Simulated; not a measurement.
# Current across vacuum gaps: Pd(110) / 4.0 Å vacuum / Pd(110) and others, part 2 of 2

The current across several gaps between the same faces, first Pd(110) / 4.0 Å vacuum / Pd(110).

unnamed code; plane-wave DFT, PBE, PAW files; density and current solved under bias between two reservoirs (Landauer), atoms on ideal sites; PAW set soft_1.

So far. Step 2 (Gap of 4.0 Å): I/V at 0.4 V is 0.2911 G0 per cell. The conductance at 0 V is 1.4 times that: the 0 V transmission averaged over ±0.2 eV is 0.44; the step from there to 0.29 is the change of the transmission under bias.

**3. Gap of 5.5 Å, plane to plane**

The gap changes to 5.5 Å.

The cell differs from the one that the last finished run ended in (c 62.008 → 63.508 Å).

Input file input.yaml:

```yaml
crystal:
  lattice:
    - [2.7505039575, 0.0, 0.0]
    - [0.0, 3.8898, 0.0]
    - [0.0, 0.0, 63.5080633194]
  atoms:
    - { symbol: Pd, position: [0.0, 0.0, 0.1102222243] }
    - { symbol: Pd, position: [0.5, 0.5, 0.131876986] }
    - { symbol: Pd, position: [0.0, 0.0, 0.1535317477] }
    - { symbol: Pd, position: [0.5, 0.5, 0.1751865095] }
    - { symbol: Pd, position: [0.0, 0.0, 0.1968412712] }
    - { symbol: Pd, position: [0.5, 0.5, 0.2184960329] }
    - { symbol: Pd, position: [0.0, 0.0, 0.2401507946] }
    - { symbol: Pd, position: [0.5, 0.5, 0.2618055564] }
    - { symbol: Pd, position: [0.0, 0.0, 0.2834603181] }
    - { symbol: Pd, position: [0.5, 0.5, 0.3051150798] }
    - { symbol: Pd, position: [0.0, 0.0, 0.3267698415] }
    - { symbol: Pd, position: [0.5, 0.5, 0.3484246033] }
    - { symbol: Pd, position: [0.0, 0.0, 0.370079365] }
    - { symbol: Pd, position: [0.5, 0.5, 0.3917341267] }
    - { symbol: Pd, position: [0.0, 0.0, 0.4133888884] }
    - { symbol: Pd, position: [0.5, 0.5, 0.4350436502] }
    - { symbol: Pd, position: [0.0, 0.0, 0.4566984119] }
    - { symbol: Pd, position: [0.0, 0.0, 0.5433015881] }
    - { symbol: Pd, position: [0.5, 0.5, 0.5649563498] }
    - { symbol: Pd, position: [0.0, 0.0, 0.5866111116] }
    - { symbol: Pd, position: [0.5, 0.5, 0.6082658733] }
    - { symbol: Pd, position: [0.0, 0.0, 0.629920635] }
    - { symbol: Pd, position: [0.5, 0.5, 0.6515753967] }
    - { symbol: Pd, position: [0.0, 0.0, 0.6732301585] }
    - { symbol: Pd, position: [0.5, 0.5, 0.6948849202] }
    - { symbol: Pd, position: [0.0, 0.0, 0.7165396819] }
    - { symbol: Pd, position: [0.5, 0.5, 0.7381944436] }
    - { symbol: Pd, position: [0.0, 0.0, 0.7598492054] }
    - { symbol: Pd, position: [0.5, 0.5, 0.7815039671] }
    - { symbol: Pd, position: [0.0, 0.0, 0.8031587288] }
    - { symbol: Pd, position: [0.5, 0.5, 0.8248134905] }
    - { symbol: Pd, position: [0.0, 0.0, 0.8464682523] }
    - { symbol: Pd, position: [0.5, 0.5, 0.868123014] }
    - { symbol: Pd, position: [0.0, 0.0, 0.8897777757] }
kpoints:
  mp_grid: { grid: [7, 5, 1] }
hamiltonian:
  xc: pbe
  pseudopotentials: { kind: paw, paw: { folder: soft_1 } }
scf:
  occupations: { method: fermi_dirac, width: 0.1 }
  max_iter: 80
output:
  current_voltage:
    leads: [[7, 9], [24, 26]]
    bias: [0.4, 0.8]
    kmesh: [20, 14]
    de: 0.036
    electrode_ends: [16, 17]
  write_potential: true
  write_density: true
  volumetric_format: npy
```

The run is started by

```bash
> dft run input.yaml --threads 4 --pin off --max-ram 15360MiB --backend cpu --events-out ev --progress --plain --runs-dir out
```

Numbers of over 12 decimals in the logs are rounded to 6 here.

The log of the run:

```text
[...]
Crystal: 34 atoms, lattice volume = 679.467 Å³
Basis set: ecut = 420 eV, 13313 PW (Γ)
Bands: 368, of which v1, the nominal top of the filled ones, is band 306 counted from 1 (305 counted from 0)
Symmetry: 8 space group operations
[...]
k-points: 12 of 35
[...]
SCF iter   1: F=—  HF=-237106.854901 eV  |F-HF|=—  |Δ(HF+E_count)|=         —  Δρ=1.35e-1  dr2=2.07e2  ethr=3.10e-3  ⟨swp⟩=5.6  Hψ=17098  notcnv=0  defer=216
[...]
SCF iter  15: F=-237075.431098 eV  HF=-237075.431098 eV  |F-HF|=3.50e-8  |Δ(HF+E_count)|=   4.90e-8  Δρ=1.63e-6  dr2=3.87e-8  ethr=1.63e-11  ⟨swp⟩=11.4  Hψ=19888  notcnv=0
SCF 1 converged in 15 iterations: F = -237075.431098 eV  dr2 = 3.87e-8
[...]
bias +0 V, iteration  1: dr2 4.83e-1 eV, mean Fermi level 13.2533 eV
bias +0 V, iteration  2: dr2 1.62e-2 eV, mean Fermi level 13.2519 eV
bias +0 V, iteration  3: dr2 1.17e-2 eV, mean Fermi level 13.2547 eV
bias +0 V, iteration  4: dr2 1.54e-3 eV, mean Fermi level 13.2536 eV
bias +0 V, iteration  5: dr2 4.59e-4 eV, mean Fermi level 13.2540 eV
bias +0 V, iteration  6: dr2 4.74e-5 eV, mean Fermi level 13.2541 eV
bias +0 V, iteration  7: dr2 7.34e-6 eV, mean Fermi level 13.2541 eV
bias +0 V, iteration  8: dr2 3.58e-6 eV, mean Fermi level 13.2540 eV
bias +0 V, iteration  9: dr2 3.37e-7 eV, mean Fermi level 13.2540 eV
bias +0 V, iteration 10: dr2 6.20e-8 eV, mean Fermi level 13.2540 eV
bias +0.4 V, iteration  1: dr2 2.30e3 eV, mean Fermi level 13.3013 eV
bias +0.4 V, iteration  2: dr2 4.78e2 eV, mean Fermi level 13.2549 eV
bias +0.4 V, iteration  3: dr2 6.34e0 eV, mean Fermi level 13.2575 eV
bias +0.4 V, iteration  4: dr2 9.12e-1 eV, mean Fermi level 13.2541 eV
bias +0.4 V, iteration  5: dr2 2.05e-2 eV, mean Fermi level 13.2539 eV
bias +0.4 V, iteration  6: dr2 1.03e-2 eV, mean Fermi level 13.2541 eV
bias +0.4 V, iteration  7: dr2 5.93e-4 eV, mean Fermi level 13.2542 eV
bias +0.4 V, iteration  8: dr2 4.28e-4 eV, mean Fermi level 13.2542 eV
bias +0.4 V, iteration  9: dr2 5.19e-5 eV, mean Fermi level 13.2542 eV
bias +0.4 V, iteration 10: dr2 1.08e-5 eV, mean Fermi level 13.2541 eV
bias +0.4 V, iteration 11: dr2 5.47e-7 eV, mean Fermi level 13.2542 eV
bias +0.4 V, iteration 12: dr2 4.99e-7 eV, mean Fermi level 13.2541 eV
bias +0.4 V, iteration 13: dr2 2.34e-8 eV, mean Fermi level 13.2541 eV
bias +0.8 V, iteration  1: dr2 7.95e-4 eV, mean Fermi level 13.2544 eV
bias +0.8 V, iteration  2: dr2 1.52e-2 eV, mean Fermi level 13.2538 eV
bias +0.8 V, iteration  3: dr2 6.15e-4 eV, mean Fermi level 13.2541 eV
bias +0.8 V, iteration  4: dr2 2.44e-5 eV, mean Fermi level 13.2540 eV
bias +0.8 V, iteration  5: dr2 2.89e-5 eV, mean Fermi level 13.2540 eV
bias +0.8 V, iteration  6: dr2 7.87e-6 eV, mean Fermi level 13.2540 eV
bias +0.8 V, iteration  7: dr2 2.19e-6 eV, mean Fermi level 13.2540 eV
bias +0.8 V, iteration  8: dr2 2.45e-7 eV, mean Fermi level 13.2539 eV
bias +0.8 V, iteration  9: dr2 1.64e-7 eV, mean Fermi level 13.2539 eV
bias +0.8 V, iteration 10: dr2 1.86e-7 eV, mean Fermi level 13.2539 eV
bias +0.8 V, iteration 11: dr2 1.88e-8 eV, mean Fermi level 13.2539 eV
transmission: 336 of 3344 steps passed
transmission: 670 of 3344 steps passed
[...]
transmission: 3432 of 3432 steps passed
[...]
SCF converged after 15 iterations
Free energy (F): -237075.431098 eV
[...]
Internal energy: -237073.209386 eV  (E = F + TS)
E sigma→0 (E₀):  -237074.320242 eV
Entropy (-TS):   -2.221712 eV (-65.344 meV/atom)
Fermi energy:    13.249074 eV
[...]
--- Band table (eV; the first three rows and the last of 12) ---
  k-point 0: bands = [... 302 lower, 13.0614, 13.0615, 13.0796, 13.0796, 13.1447, 13.1448, 13.2135, 13.2579, ... 58 higher]
  k-point 1: bands = [... 302 lower, 13.0223, 13.0224, 13.0245, 13.0245, 13.1330, 13.1750, 13.1750, 13.1956, ... 58 higher]
  k-point 2: bands = [... 302 lower, 12.9688, 12.9689, 12.9733, 12.9733, 13.0760, 13.0761, 13.0904, 13.0904, ... 58 higher]
  k-point 11: bands = [... 302 lower, 13.3457, 13.3457, 13.3598, 13.3616, 13.7201, 13.7223, 14.4119, 14.4161, ... 58 higher]
--- Current–voltage curve ---
[...]
electrodes : end at 29.00 and 34.50 Å
  density    : 417 bands, filled at a thermal energy of 1.000e-1 eV; current at 300 K
[...]
At 0 V the conductance is 2.5944e-6 S, 2.4249e13 S/m².
```

The job ended after 54 min (4 threads of Arm Neoverse V1, shared host; peak memory 7.5 GiB; 3 h of CPU time).

Numbers from this step:

```yaml
free_energy: -237075.4311 eV
energy_at_zero_smearing: -237074.3202 eV
fermi_energy: 13.25 eV
conductance_at_0_v: 2.42e13 S/m²
conductance_at_0_v_per_cell: 0.03348 G₀
current_at_0p4_v: 8.09e-7 A
voltage_drop_at_0p4_v: 0.3984 V
current_at_0p8_v: 1.61e-6 A
voltage_drop_at_0p8_v: 0.7968 V
i_v_at_the_lowest_positive_bias_per_cell: 0.02610 G₀
```

Cell area 10.699 Å². The current through one cell, I by bias:

```tsv
bias (V)	current through one cell, I (μA)
0.000	0
0.400	0.809
0.800	1.61
```

Curves for up to five of the biases; the window between the two Fermi levels is ±V/2. Transmission per spin, zone mean against energy, zero at the mean Fermi level; read off at these points:

```tsv
energy (eV)	0 V	0.4 V	0.8 V
-0.684	-	-	0.0131
-0.612	-	-	0.0166
-0.540	-	-	0.0190
-0.504	-	-	0.0195
-0.432	-	0.0262	0.0183
-0.360	-	0.0283	0.0190
-0.288	0.0303	0.0282	0.0204
-0.216	0.0372	0.0254	0.0219
-0.180	0.0385	0.0250	0.0219
-0.108	0.0377	0.0233	0.0242
-0.036	0.0313	0.0247	0.0254
0.000	0.0300	0.0265	0.0259
0.036	0.0303	0.0274	0.0265
0.072	0.0369	0.0279	0.0263
0.108	0.0274	0.0285	0.0271
0.180	0.0279	0.0281	0.0306
0.216	0.0241	0.0275	0.0317
0.288	0.0284	0.0275	0.0320
0.360	-	0.0293	0.0318
0.432	-	0.0307	0.0298
0.504	-	-	0.0307
0.540	-	-	0.0321
0.612	-	-	0.0330
0.684	-	-	0.0359
```

Open channels of the leads at 0 V, zone mean against energy, zero at the Fermi level:

```tsv
energy (eV)	channels left	channels right
-0.288	3.21	3.21
-0.252	3.15	3.15
-0.216	3.29	3.29
-0.180	3.46	3.46
-0.144	3.3	3.3
-0.108	3.11	3.11
-0.072	2.92	2.92
-0.036	2.55	2.55
0.000	2.20	2.20
0.036	1.99	1.99
0.072	1.80	1.80
0.108	1.60	1.60
0.144	1.55	1.55
0.180	1.52	1.52
0.216	1.19	1.19
0.252	1.13	1.13
0.288	0.896	0.896
```

Hartree potential energy less that at 0 V, planar mean against z:

```tsv
z (Å)	0.4 V (eV)	0.8 V (eV)
0	7.0e-5	0.00121
2	0.0714	0.144
4	0.143	0.285
6	0.198	0.395
8	0.200	0.399
10	0.200	0.400
12	0.200	0.399
14	0.200	0.399
16	0.199	0.398
18	0.199	0.398
20	0.198	0.396
22	0.199	0.399
24	0.199	0.397
26	0.200	0.399
28	0.197	0.394
30	0.186	0.373
32	-0.0319	-0.0620
34	-0.198	-0.396
36	-0.198	-0.397
38	-0.200	-0.400
40	-0.199	-0.398
42	-0.199	-0.399
44	-0.200	-0.400
46	-0.199	-0.399
48	-0.199	-0.399
50	-0.200	-0.400
52	-0.200	-0.400
54	-0.200	-0.400
56	-0.200	-0.400
58	-0.190	-0.378
60	-0.125	-0.248
62	-0.0537	-0.106
```

I/V at 0.4 V is 0.02610 G0 per cell, against 0.2911 at 4 Å. The conductance at 0 V is 1.3 times that: the 0 V transmission averaged over ±0.2 eV is 0.033; the step from there to 0.026 is the change of the transmission under bias.

By hand for the two widest gaps: β = ln(0.291/0.0261) / (5.5 − 4) Å = 1.61 Å⁻¹, and ħ²β²/8m = 0.9525 eV Å² × β² = 2.46 eV.

**4. Differences of the sweep at 4.0 Å**

This step: plane-wave DFT, PBE, PAW files; density and current solved under bias between two reservoirs (Landauer), differences of the sweep; PAW set soft_1.

Table of dI/dV by differences by bias:

```tsv
bias (V)	dI/dV by differences (G0 a cell)
0.200	0.291
0.600	0.266
```

**5. Differences of the sweep at 5.5 Å**

dI/dV by differences against bias:

```tsv
bias (V)	dI/dV by differences (G0 a cell)
0.200	0.0261
0.600	0.0258
```

**6. The decay with the gap**

This step: plane-wave DFT, PBE, PAW files; density and current solved under bias between two reservoirs (Landauer), atoms on ideal sites; fit of ln against the gap; PAW set soft_1.

Conductance at 0 V against gap:

```tsv
gap (Å)	conductance at 0 V (S/m²)
4.000	3.0e14
5.500	2.4e13
```

Table of current at 0.8 V by gap:

```tsv
gap (Å)	current at 0.8 V (μA)
4.000	17.3
5.500	1.61
```

**7. What came out**

```yaml
i_v_at_0p4_v_gap_4_a: 0.2911 G0 per cell
i_v_at_0p4_v_gap_5p5_a: 0.02610 G0 per cell
decay_constant_beta_between_the_two_widest_gaps: 1.61 Å⁻¹
apparent_barrier_2beta_2_8m_from_the_widest_gaps: 2.46 eV
```

In words: Between the two widest gaps the current (at 0.4 V) falls by a factor of 5.0 per ångström (β = 1.6 Å⁻¹), an apparent barrier of 2.5 eV. The gaps are counted from plane to plane of nuclei. That is far under a work function; overlap of the surface potentials can't be assumed to explain it, and resonant states of the two faces may carry the current. The conductance at 0 V is 1.4 times I/V at 4 Å and 1.3 times I/V at 5.5 Å. At 5.5 Å the 0 V transmission averaged over ±0.2 eV is 0.033; the step from there to 0.026 is the change of the transmission under bias. The decay is taken from the current. At 0.8 V the share of the bias that falls between the cuts in the two leads rises from 95 % at 4 Å to 99.6 % at 5.5 Å. On every other k-point the current at 4 Å differs by up to 1.0 % (at 0.8 V), a sign, though no proof, that the mesh serves.

[Logs are printed without paths, hosts, clocks, repeated set-up lines and the standing remarks that a program may print on its own settings, such as how far it seeks lower states.]

[Hosts, paths, dates, database ids (printed as entryN), source tags and the programs' standing remarks are cut or masked in the printed files.]
